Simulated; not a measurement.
# 1T-ZnBr2 bilayer (AB) in a perpendicular field

What dipole does a perpendicular field induce in the 1T-ZnBr2 bilayer (AB), and does the gap follow? A positive field points along +c.

Program: an electronic-structure code. Level of theory: plane-wave DFT, PBE-D3(BJ), built-in PAW, in the first sound run; inputs show where later runs differ. Results are calculated unless marked as measured.

**1. Starting point**

The cell holds 6 atoms: 4 Br and 2 Zn. Cell: a = 3.315 Å, b = 3.315 Å, c = 48.753 Å, α = 90.0°, β = 90.0°, γ = 120.0°. Regions: layer 1: 1T-ZnBr2, 3 atoms (2 Br and 1 Zn); layer 2: 1T-ZnBr2, 3 atoms (2 Br and 1 Zn). Vacuum lies along c.

**2. Relaxation**

The starting cell is a guess, so the in-plane lattice and the atoms are relaxed first, with the slab cut off from its images along the normal.

The input, input.yaml:

```yaml
crystal:
  lattice:
    - [3.314594, 0.0, 0.0]
    - [-1.657297, 2.8705226072, 0.0]
    - [0.0, 0.0, 48.753265544]
  atoms:
    - { symbol: Br, position: [0.6666666667, 0.3333333333, 0.4092033585] }
    - { symbol: Zn, position: [0.0, 0.0, 0.438192522] }
    - { symbol: Br, position: [0.3333333333, 0.6666666667, 0.4671816855] }
    - { symbol: Br, position: [0.0, 0.0, 0.5328183145] }
    - { symbol: Zn, position: [0.3333333333, 0.6666666667, 0.561807478] }
    - { symbol: Br, position: [0.6666666667, 0.3333333333, 0.5907966415] }
  periodic: [true, true, false]
kpoints:
  mp_grid: { grid: [12, 12, 1] }
hamiltonian:
  xc: pbe
  dispersion: d3bj
scf:
  occupations: { method: fermi_dirac, width: 0.05 }
  convergence: { dr2_threshold: 1.0e-09 }
relax:
  f_tol: 0.004
  max_steps: 90
  cell: {}
output:
  write_potential: true
  write_density: true
  volumetric_format: npy
```

The run is started by

```bash
$ dft run input.yaml --threads 4 --pin off --max-ram 12288MiB --backend cpu --events-out ev --progress --plain --runs-dir out
```

Numbers of over 12 decimals in the logs are rounded to 6 here.

The program printed:

```text
Warning: relax.cell: scf.convergence.dr2_threshold = 1e-9 eV is looser than the 1.68802191733e-10 eV advised for a relaxation that steers and ends on the stress (1e-10 eV for each atom of the cell: 6, times the square of relax.cell.stress_2d_tol = 0.05 N/m over 18.9 Å (the atoms' height at the walk's start and 5 Å past either face), 2.652e-2 GPa, over a crystal's default 0.05). What an SCF threshold leaves in a stress goes as its square root, and in the free energy as the threshold itself, and one threshold admits the most on a small cell: [figures from the program's tests cut] Set scf.convergence.dr2_threshold to 1.68802191733e-10 eV or tighter. [rest of the remark cut]
Engine: dft, aarch64-unknown-linux-gnu
Pseudopotentials: kind: paw
Pseudopotential: Br, paw, valence charge 7, recommended cutoff 420 eV (normal), Br.paw
Pseudopotential: Zn, paw, valence charge 12, recommended cutoff 420 eV (normal), Zn.paw
Functional definition: PBE
  parameter kappa = 0.804
  parameter beta = 0.066725
  exchange = pbe_x(kappa = kappa, mu = beta*pi^2/3)
  correlation = pbe_c(beta = beta)
Crystal: 6 atoms, lattice volume = 463.869 Å³
Basis set: ecut = 420 eV, 9211 PW (Γ), exchange–correlation on 48×48×720 points (8 copies of the dense FFT grid, shifted against one another)
Bands: 32, of which v1, the nominal top of the filled ones, is band 26 counted from 1 (25 counted from 0)
Symmetry: 12 space group operations
Space group: P-3m1 (ITA 164), of the structure as read, at distance tolerance 7.7e-5 Å
k-points: 19 of 144
Non-local potential: Br, projectors of the file, l = 0: 2, l = 1: 2, l = 2: 2
Non-local potential: Zn, projectors of the file, l = 0: 2, l = 1: 2, l = 2: 3, l = 3: 1
PAW form: soft (Blöchl's): semilocal exchange-correlation on the pseudo side does not see the compensation charge
PAW one-centre angular grid: Br, 110 points (default); XC on 64 Gauss nodes
PAW one-centre angular grid: Zn, 590 points (default); XC on 64 Gauss nodes
Initial density: superposition of atomic densities (neutral atoms: chi_scale 0, normalization atom), corrected by the library's trained network
Initial wavefunctions: pseudopotential atomic-orbital guess
Functional: x = pbe(κ = 0.804, μ = 0.219515), c = pbe(β = 0.066725)
SCF iter   1: F=—  HF=-17774.378731 eV  |F-HF|=—  |Δ(HF+E_count)|=         —  Δρ=1.26e-3  dr2=1.17e-2  ethr=1.77e-3  ⟨swp⟩=19.8  Hψ=5826  notcnv=0
preconditioner: auto → Resta (q_TF=auto, 1.894 Å⁻¹)  ε∞=2.0  [insulator: Δε(μ)=3.111 eV  Ē_g=12.198 eV  σ=0.050 eV  W_gap=1.00  n_scr=28 (ndim 8)  ℏωp=12.4 eV  f_vac=0.739  D(μ)=0.00/eV (n_scr^D=0)  ε∞_Penn≈2.0  vacuum switching on, ρ_ref=1.1e-2 e/Å³]
SCF iter   2: F=—  HF=-17774.379299 eV  |F-HF|=—  |Δ(HF+E_count)|=   5.68e-4  Δρ=4.37e-4  dr2=1.59e-3  ethr=2.26e-5  ⟨swp⟩=3.6  Hψ=1964  notcnv=0  defer=28
SCF iter   3: F=—  HF=-17774.379171 eV  |F-HF|=—  |Δ(HF+E_count)|=   1.28e-4  Δρ=3.09e-4  dr2=3.61e-4  ethr=3.06e-6  ⟨swp⟩=2.6  Hψ=1172  notcnv=0  defer=28
SCF iter   4: F=—  HF=-17774.379359 eV  |F-HF|=—  |Δ(HF+E_count)|=   1.87e-4  Δρ=1.08e-4  dr2=3.66e-5  ethr=6.93e-7  ⟨swp⟩=2.9  Hψ=1446  notcnv=0  defer=28
SCF iter   5: F=—  HF=-17774.379386 eV  |F-HF|=—  |Δ(HF+E_count)|=   2.77e-5  Δρ=4.43e-5  dr2=6.03e-6  ethr=7.05e-8  ⟨swp⟩=3.2  Hψ=1449  notcnv=0  defer=28
SCF iter   6: F=—  HF=-17774.379388 eV  |F-HF|=—  |Δ(HF+E_count)|=   1.30e-6  Δρ=1.79e-5  dr2=1.27e-6  ethr=1.16e-8  ⟨swp⟩=2.8  Hψ=1243  notcnv=0  defer=28
SCF iter   7: F=—  HF=-17774.379309 eV  |F-HF|=—  |Δ(HF+E_count)|=   7.84e-5  Δρ=7.96e-6  dr2=1.84e-7  ethr=2.43e-9  ⟨swp⟩=2.7  Hψ=1280  notcnv=0  defer=27
SCF iter   8: F=—  HF=-17774.379309 eV  |F-HF|=—  |Δ(HF+E_count)|=   7.60e-8  Δρ=1.77e-6  dr2=8.97e-9  ethr=3.54e-10  ⟨swp⟩=2.9  Hψ=1303  notcnv=0  defer=27
SCF iter   9: F=-17774.379309 eV  HF=-17774.379309 eV  |F-HF|=6.33e-10  |Δ(HF+E_count)|=  9.02e-10  Δρ=5.47e-7  dr2=7.58e-10  ethr=1.92e-12  ⟨swp⟩=10.5  Hψ=6361  notcnv=0
SCF 1 converged in 9 iterations: F = -17774.379309 eV  dr2 = 7.58e-10
  greatest PAW one-centre occupation: 0.990 electrons in one spin orbital (limit 2), on the Zn atom at site 4 (counted from 0), in its partial waves of l = 2
relax step   1: F+E_penalty+E_count = -17774.37930901 eV  Δ(F+E_penalty+E_count) = +0.000e0 eV  max|allowed force component| = 2.752e0 eV/Å  Δτ_max = 0.0000 Å  P = +36.573 N/m  Ω = 463.869 Å³  fix = [c, alpha, beta]  reactions: c +0.000 N/m  (9 SCF iters, accepted)
Crystal: 6 atoms, lattice volume = 510.139 Å³
Basis set: ecut = 420 eV, 9925 PW (Γ), exchange–correlation on 48×48×720 points (8 copies of the dense FFT grid, shifted against one another)
Initial density: handed on by an earlier stage of this run
Initial wavefunctions: those handed on with the density
iter 1 solved again at ethr=1.36e-4 eV; its pass at ethr=3.10e-3 eV (dr2=7.07e-2 eV) is discarded
SCF iter   1: F=—  HF=-17776.453733 eV  |F-HF|=—  |Δ(HF+E_count)|=         —  Δρ=2.73e-3  dr2=7.01e-2  ethr=1.36e-4  ⟨swp⟩=3.0  Hψ=5248  notcnv=0
preconditioner: auto → Resta (q_TF=auto, 1.865 Å⁻¹)  ε∞=2.1  [insulator: Δε(μ)=2.998 eV  Ē_g=11.528 eV  σ=0.050 eV  W_gap=1.00  n_scr=28 (ndim 8)  ℏωp=11.9 eV  f_vac=0.735  D(μ)=0.00/eV (n_scr^D=0)  ε∞_Penn≈2.1  vacuum switching on, ρ_ref=9.6e-3 e/Å³]
SCF iter   2: F=—  HF=-17776.439066 eV  |F-HF|=—  |Δ(HF+E_count)|=   1.47e-2  Δρ=1.33e-3  dr2=7.04e-3  ethr=1.35e-4  ⟨swp⟩=3.0  Hψ=1000  notcnv=0  defer=1
SCF iter   3: F=—  HF=-17776.439853 eV  |F-HF|=—  |Δ(HF+E_count)|=   7.87e-4  Δρ=4.82e-4  dr2=1.41e-3  ethr=1.35e-5  ⟨swp⟩=2.1  Hψ=1133  notcnv=0  defer=1
SCF iter   4: F=—  HF=-17776.440027 eV  |F-HF|=—  |Δ(HF+E_count)|=   1.74e-4  Δρ=2.84e-4  dr2=3.91e-4  ethr=2.71e-6  ⟨swp⟩=3.1  Hψ=1402  notcnv=0  defer=1
SCF iter   5: F=—  HF=-17776.440009 eV  |F-HF|=—  |Δ(HF+E_count)|=   1.76e-5  Δρ=6.28e-5  dr2=1.83e-5  ethr=7.52e-7  ⟨swp⟩=2.2  Hψ=1055  notcnv=0  defer=1
SCF iter   6: F=—  HF=-17776.440040 eV  |F-HF|=—  |Δ(HF+E_count)|=   3.14e-5  Δρ=1.95e-5  dr2=1.56e-6  ethr=3.53e-8  ⟨swp⟩=3.2  Hψ=1525  notcnv=0  defer=1
SCF iter   7: F=—  HF=-17776.439960 eV  |F-HF|=—  |Δ(HF+E_count)|=   8.06e-5  Δρ=7.27e-6  dr2=6.93e-7  ethr=3.00e-9  ⟨swp⟩=2.6  Hψ=1212  notcnv=0  defer=1
SCF iter   8: F=—  HF=-17776.439959 eV  |F-HF|=—  |Δ(HF+E_count)|=   1.57e-7  Δρ=1.90e-6  dr2=1.06e-8  ethr=1.33e-9  ⟨swp⟩=2.6  Hψ=1142  notcnv=0  defer=1
SCF iter   9: F=—  HF=-17776.439959 eV  |F-HF|=—  |Δ(HF+E_count)|=   1.78e-8  Δρ=5.06e-7  dr2=1.37e-9  ethr=2.04e-11  ⟨swp⟩=2.9  Hψ=1503  notcnv=0  defer=1
[...]
relax step   8: F+E_penalty+E_count = -17777.05226903 eV  Δ(F+E_penalty+E_count) = -5.147e-6 eV  max|allowed force component| = 2.559e-4 eV/Å  Δτ_max = 0.0015 Å  P = -0.002 N/m  Ω = 588.196 Å³  energy of the carried Pulay correction = -1.464e-2 eV  fix = [c, alpha, beta]  reactions: c -0.000 N/m  (5 SCF iters, accepted)
relax step   9: F+E_penalty+E_count = -17777.07468361 eV  Δ(F+E_penalty+E_count) = -2.241e-2 eV  max|allowed force component| = 4.729e-3 eV/Å  Δτ_max = 0.0000 Å  P = +0.343 N/m  Ω = 588.196 Å³  fix = [c, alpha, beta]  reactions: c +0.000 N/m  stress off target by 3.43e-1 N/m on what of the cell is left free  SCF on the basis re-selected at this cell (its energy is not comparable with the rows above)  (8 SCF iters)
relax step  10: F+E_penalty+E_count = -17777.07532354 eV  Δ(F+E_penalty+E_count) = -6.399e-4 eV  max|allowed force component| = 5.265e-4 eV/Å  Δτ_max = 0.0103 Å  P = +0.062 N/m  Ω = 591.381 Å³  energy of the carried Pulay correction = -2.213e-4 eV  fix = [c, alpha, beta]  reactions: c +0.000 N/m  (7 SCF iters, accepted)
relax step  11: F+E_penalty+E_count = -17777.07529962 eV  Δ(F+E_penalty+E_count) = +2.392e-5 eV  max|allowed force component| = 1.503e-4 eV/Å  Δτ_max = 0.0015 Å  P = -0.005 N/m  Ω = 592.100 Å³  energy of the carried Pulay correction = -2.713e-4 eV  fix = [c, alpha, beta]  reactions: c -0.000 N/m  (5 SCF iters, accepted)
Basis set: ecut = 420 eV, 11635 PW (Γ), exchange–correlation on 54×54×720 points (8 copies of the dense FFT grid, shifted against one another)
iter 1 solved again at ethr=5.06e-6 eV; its pass at ethr=3.10e-3 eV (dr2=2.63e-3 eV) is discarded
SCF iter   1: F=—  HF=-17777.073446 eV  |F-HF|=—  |Δ(HF+E_count)|=         —  Δρ=6.32e-5  dr2=5.16e-7  ethr=5.06e-6  ⟨swp⟩=4.0  Hψ=7228  notcnv=0
eigensolver tolerance schedule: the retry pair's looser diagonalisation over-reported the residual by 5099.18 of it (diagonalisation noise at an unbounded share of the residual, at the tolerance the schedule requests for it); recorded, not acted on — ethr = c·dr2/N_el stays at c = 1.0e-1
preconditioner: auto → Resta (q_TF=auto, 1.819 Å⁻¹)  ε∞=2.0  [insulator: Δε(μ)=3.303 eV  Ē_g=11.092 eV  σ=0.050 eV  W_gap=1.00  n_scr=28 (ndim 8)  ℏωp=11.0 eV  f_vac=0.733  D(μ)=0.00/eV (n_scr^D=0)  ε∞_Penn≈2.0  vacuum switching on, ρ_ref=8.9e-3 e/Å³]
SCF iter   2: F=—  HF=-17777.074793 eV  |F-HF|=—  |Δ(HF+E_count)|=   1.35e-3  Δρ=3.26e-5  dr2=3.32e-7  ethr=9.93e-10  ⟨swp⟩=5.5  Hψ=2557  notcnv=0
SCF iter   3: F=—  HF=-17777.075333 eV  |F-HF|=—  |Δ(HF+E_count)|=   5.40e-4  Δρ=1.37e-5  dr2=4.04e-8  ethr=6.39e-10  ⟨swp⟩=2.1  Hψ=1048  notcnv=0
SCF iter   4: F=—  HF=-17777.075562 eV  |F-HF|=—  |Δ(HF+E_count)|=   2.29e-4  Δρ=5.31e-7  dr2=1.42e-9  ethr=7.78e-11  ⟨swp⟩=3.3  Hψ=1527  notcnv=0
iter 5 met the thresholds in force, and the SCF goes on: an eigenvalue changes by 1.44 meV, over its tolerance of 1.06 meV (output.eigenvalues, Limitations)
SCF iter   5: F=-17777.075562 eV  HF=-17777.075561 eV  |F-HF|=7.23e-7  |Δ(HF+E_count)|=   4.86e-7  Δρ=2.56e-7  dr2=1.08e-10  ethr=1.92e-12  ⟨swp⟩=19.5  Hψ=5970  notcnv=0
SCF iter   6: F=-17777.075562 eV  HF=-17777.075562 eV  |F-HF|=5.77e-8  |Δ(HF+E_count)|=   6.65e-7  Δρ=4.56e-8  dr2=1.16e-11  ethr=1.00e-12  ⟨swp⟩=9.1  Hψ=4554  notcnv=0
SCF 12 converged in 6 iterations: F = -17777.075562 eV  dr2 = 1.16e-11
relax step  12: F+E_penalty+E_count = -17777.07556177 eV  Δ(F+E_penalty+E_count) = -2.621e-4 eV  max|allowed force component| = 2.146e-4 eV/Å  Δτ_max = 0.0000 Å  P = -0.007 N/m  Ω = 592.100 Å³  fix = [c, alpha, beta]  reactions: c -0.000 N/m  stress off target by 6.91e-3 N/m on what of the cell is left free  SCF on the basis re-selected at this cell (its energy is not comparable with the rows above)  (6 SCF iters)
basis re-selected at this cell: Δ(F+E_penalty+E_count) = -2.621e-4 eV, ΔP = -0.001 N/m vs the last step (what re-selecting the basis moved, of the pressure what is left beyond the Pulay correction that the steps carried, after the strain that the cell walked since its last selection, with what the two solves' SCF thresholds leave and, on support functions, any second-order correction that the steps lacked; it is no measure of the basis error at this ecutwfc). The dense FFT grid was sized anew with the basis: this SCF ran on 27×27×360 points, the steps before it on 25×25×360, so part of this shift can come from that change (see relax.cell in the input reference). [rest of the remark cut]
WARN: The input density's exchange-correlation potential varies sharply where the density is thin. Do not read a vacuum level from v_tot or v_xc, or from such a field of the output density. On a cell that repeats whose density bears no net charge and no dipole along the vacuum's axis use v_es (v_loc + v_h of the components); under efield.dipole_correction with no amplitude use v_es + v_field, which holds any external [...]
SCF converged after 6 iterations
an eigenvalue changed by more than its tolerance at an iteration that met the thresholds in force, so the SCF went on 1 time: the last check found none over its tolerance
Free energy (F): -17777.075562 eV
Harris-Foulkes:  -17777.075562 eV  (|F-HF|=5.77e-8)
Internal energy: -17777.075562 eV  (E = F + TS)
E sigma→0 (E₀):  -17777.075562 eV
Fermi energy:    -5.275742 eV
--- Per-component energies (eV) ---
  E_band       = -620.660809
  E_kinetic    = 794.112813
  E_local      = -173074.342907  (includes V_loc(G=0)·N_el)
  E_nonlocal   = 1518.633644
  E_hartree    = 85755.342449
  E_xc         = -1328.615073
  E_vxc        = -513.590816  (∫ρ·V_xc dr)
  E_paw        = -12651.808791  (= ΣΔE_a)
  E_vpaw       = -856.158441  (= ΣTr[D̂ρ^β])
  E_aug_tail   = -0.000770  (compensation charges beyond the density's cutoff)
  E_ewald      = 81211.030091
  E_disp       = -1.427018  (pairwise vdW)
  E_smearing   = -0.000000  (= −TS)
  E_closure    = -0.000000  (closes the sum)
  Σ components = -17777.075562   (vs F -17777.075562, Δ=0.00e0)
--- Forces (eV/Å), atoms counted from 1 ---
  atom   1  Br    -0.00000000     0.00000000     0.00021464
  atom   2  Zn    -0.00000000     0.00000000     0.00006090
  atom   3  Br     0.00000000    -0.00000000    -0.00007109
  atom   4  Br    -0.00000000     0.00000000     0.00007109
  atom   5  Zn     0.00000000    -0.00000000    -0.00006090
  atom   6  Br     0.00000000    -0.00000000    -0.00021464
  max |Σ_I F_I| component: 1.85e-17 eV/Å
--- 2D stress c σ (N/m, compression-positive) ---
       -0.006915      -0.000000       0.000000
       -0.000000      -0.006915       0.000000
        0.000000       0.000000      -0.000000
  P = ½ c Tr σ = -0.0069 N/m
--- Band table (eV; the first three rows and the last of 19) ---
  k-point 0: bands = [... 22 lower, -7.0356, -7.0356, -6.9971, -6.9971, -3.5750, -2.9915, -1.4284 (-1.4284°), -1.4156 (-1.4156°), ... 2 higher]
  k-point 1: bands = [... 22 lower, -7.2603, -7.1948, -7.0215, -6.9732, -3.2710, -2.7898, -1.1020 (-1.1020°), -1.0756 (-1.0756°), ... 2 higher]
  k-point 2: bands = [... 22 lower, -7.6665, -7.3777, -7.0432, -6.9773, -2.7447, -2.5185, -0.7481 (-0.7481°), -0.5538 (-0.5538°), ... 2 higher]
  k-point 18: bands = [... 22 lower, -7.6898, -7.6284, -7.6284, -7.5465, -2.6968, -2.6968, 0.2425, 0.6513, ... 2 higher]
  ° read free of the cell's end (the report's vacuum.weakly_bound_levels)
--- Relaxed structure (10 steps of the walk, 10 accepted, 2 SCFs on fresh bases) ---
  F+E_penalty+E_count = -17777.07556177 eV   max|allowed force component| = 2.146e-4 eV/Å   (the final SCF, on the basis selected at the relaxed cell)
  cell:  # Å, volume = 592.1001 Å³
    - [3.744815, 0, 0]
    - [-1.872408, 3.243105, 0]
    - [0, 0, 48.753265544]
  atoms:
    - { symbol: Br, position: [0.666667, 0.333333, 0.405218] }
    - { symbol: Zn, position: [-4.475908335004504e-18, 0, 0.435819] }
    - { symbol: Br, position: [0.333333, 0.666667, 0.466320] }
    - { symbol: Br, position: [1.6257209419066799e-18, 0, 0.533680] }
    - { symbol: Zn, position: [0.333333, 0.666667, 0.564181] }
    - { symbol: Br, position: [0.666667, 0.333333, 0.594782] }
```

Elapsed: 77 s, on 4 threads of Arm Neoverse V1, shared host; peak memory 1.2 GiB.

Relaxation path:

```
step  energy less that of the first step (eV)  largest force component (eV/Å)  volume (Å³)
   1                                   0.0000                          2.7522       463.87
   2                                  -2.0606                          0.6398       510.14
   3                                  -2.5650                          0.4250       558.15
   4                                  -2.6578                          0.0775       586.51
   5                                  -2.6719                          0.0221       588.72
   6                                  -2.6728                          0.0044       588.46
   7                                  -2.6730                          0.0052       588.18
   8                                  -2.6730                          0.0003       588.20
  9*                                  -2.6954                          0.0047       588.20
  10                                  -2.6960                          0.0005       591.38
  11                                  -2.6960                          0.0001       592.10
 12*                                  -2.6963                          0.0002       592.10
```

Relaxation steps marked * repeat the geometry before them on a plane-wave basis chosen anew for their cell, so energy and pressure can jump there.

Forces are held to the 12 operations that the run works with; a distortion that breaks them can't arise in this run.

```
cell as run  before  after   change
      a (Å)   3.315  3.745  +13.0 %
      b (Å)   3.315  3.745  +13.0 %
```

The atoms that moved most (Å, along periodic axes as changes of fractional coordinates times the final cell, across vacuum about the mean position):

```
atom     dx     dy      dz  length
 Br6  0.000  0.000   0.194   0.194
 Br1  0.000  0.000  -0.194   0.194
 Zn2  0.000  0.000  -0.116   0.116
 Zn5  0.000  0.000   0.116   0.116
 Br4  0.000  0.000   0.042   0.042
 Br3  0.000  0.000  -0.042   0.042
```

The relaxed structure:

```xyz
6
Lattice="3.7448 0.0000 0.0000 -1.8724 3.2431 0.0000 0.0000 0.0000 48.7533" Properties=species:S:1:pos:R:3
Br    1.8724    1.0810   19.7557
Zn    0.0000    0.0000   21.2476
Br    0.0000    2.1621   22.7346
Br    0.0000    0.0000   26.0187
Zn    0.0000    2.1621   27.5057
Br    1.8724    1.0810   28.9976
```

This step gave:

| Item | Value |
| --- | --- |
| gap on the k-mesh | 3.303 eV |

The lattice constant a goes from 3.315 to 3.745 Å.

(Part 1 of 4 ends here.)

[Logs are printed without paths, hosts, clocks, repeated set-up lines and the standing remarks that a program may print on its own settings, such as how far it seeks lower states.]

[Hosts, paths, dates, database ids (printed as entryN), source tags and the programs' standing remarks are cut or masked in the printed files.]

[Maps of the electrostatic potential energy from the program leave out the sawtooth potential of an applied field or a dipole correction, so their vacuum need not be flat; planar profiles and work functions include it.]
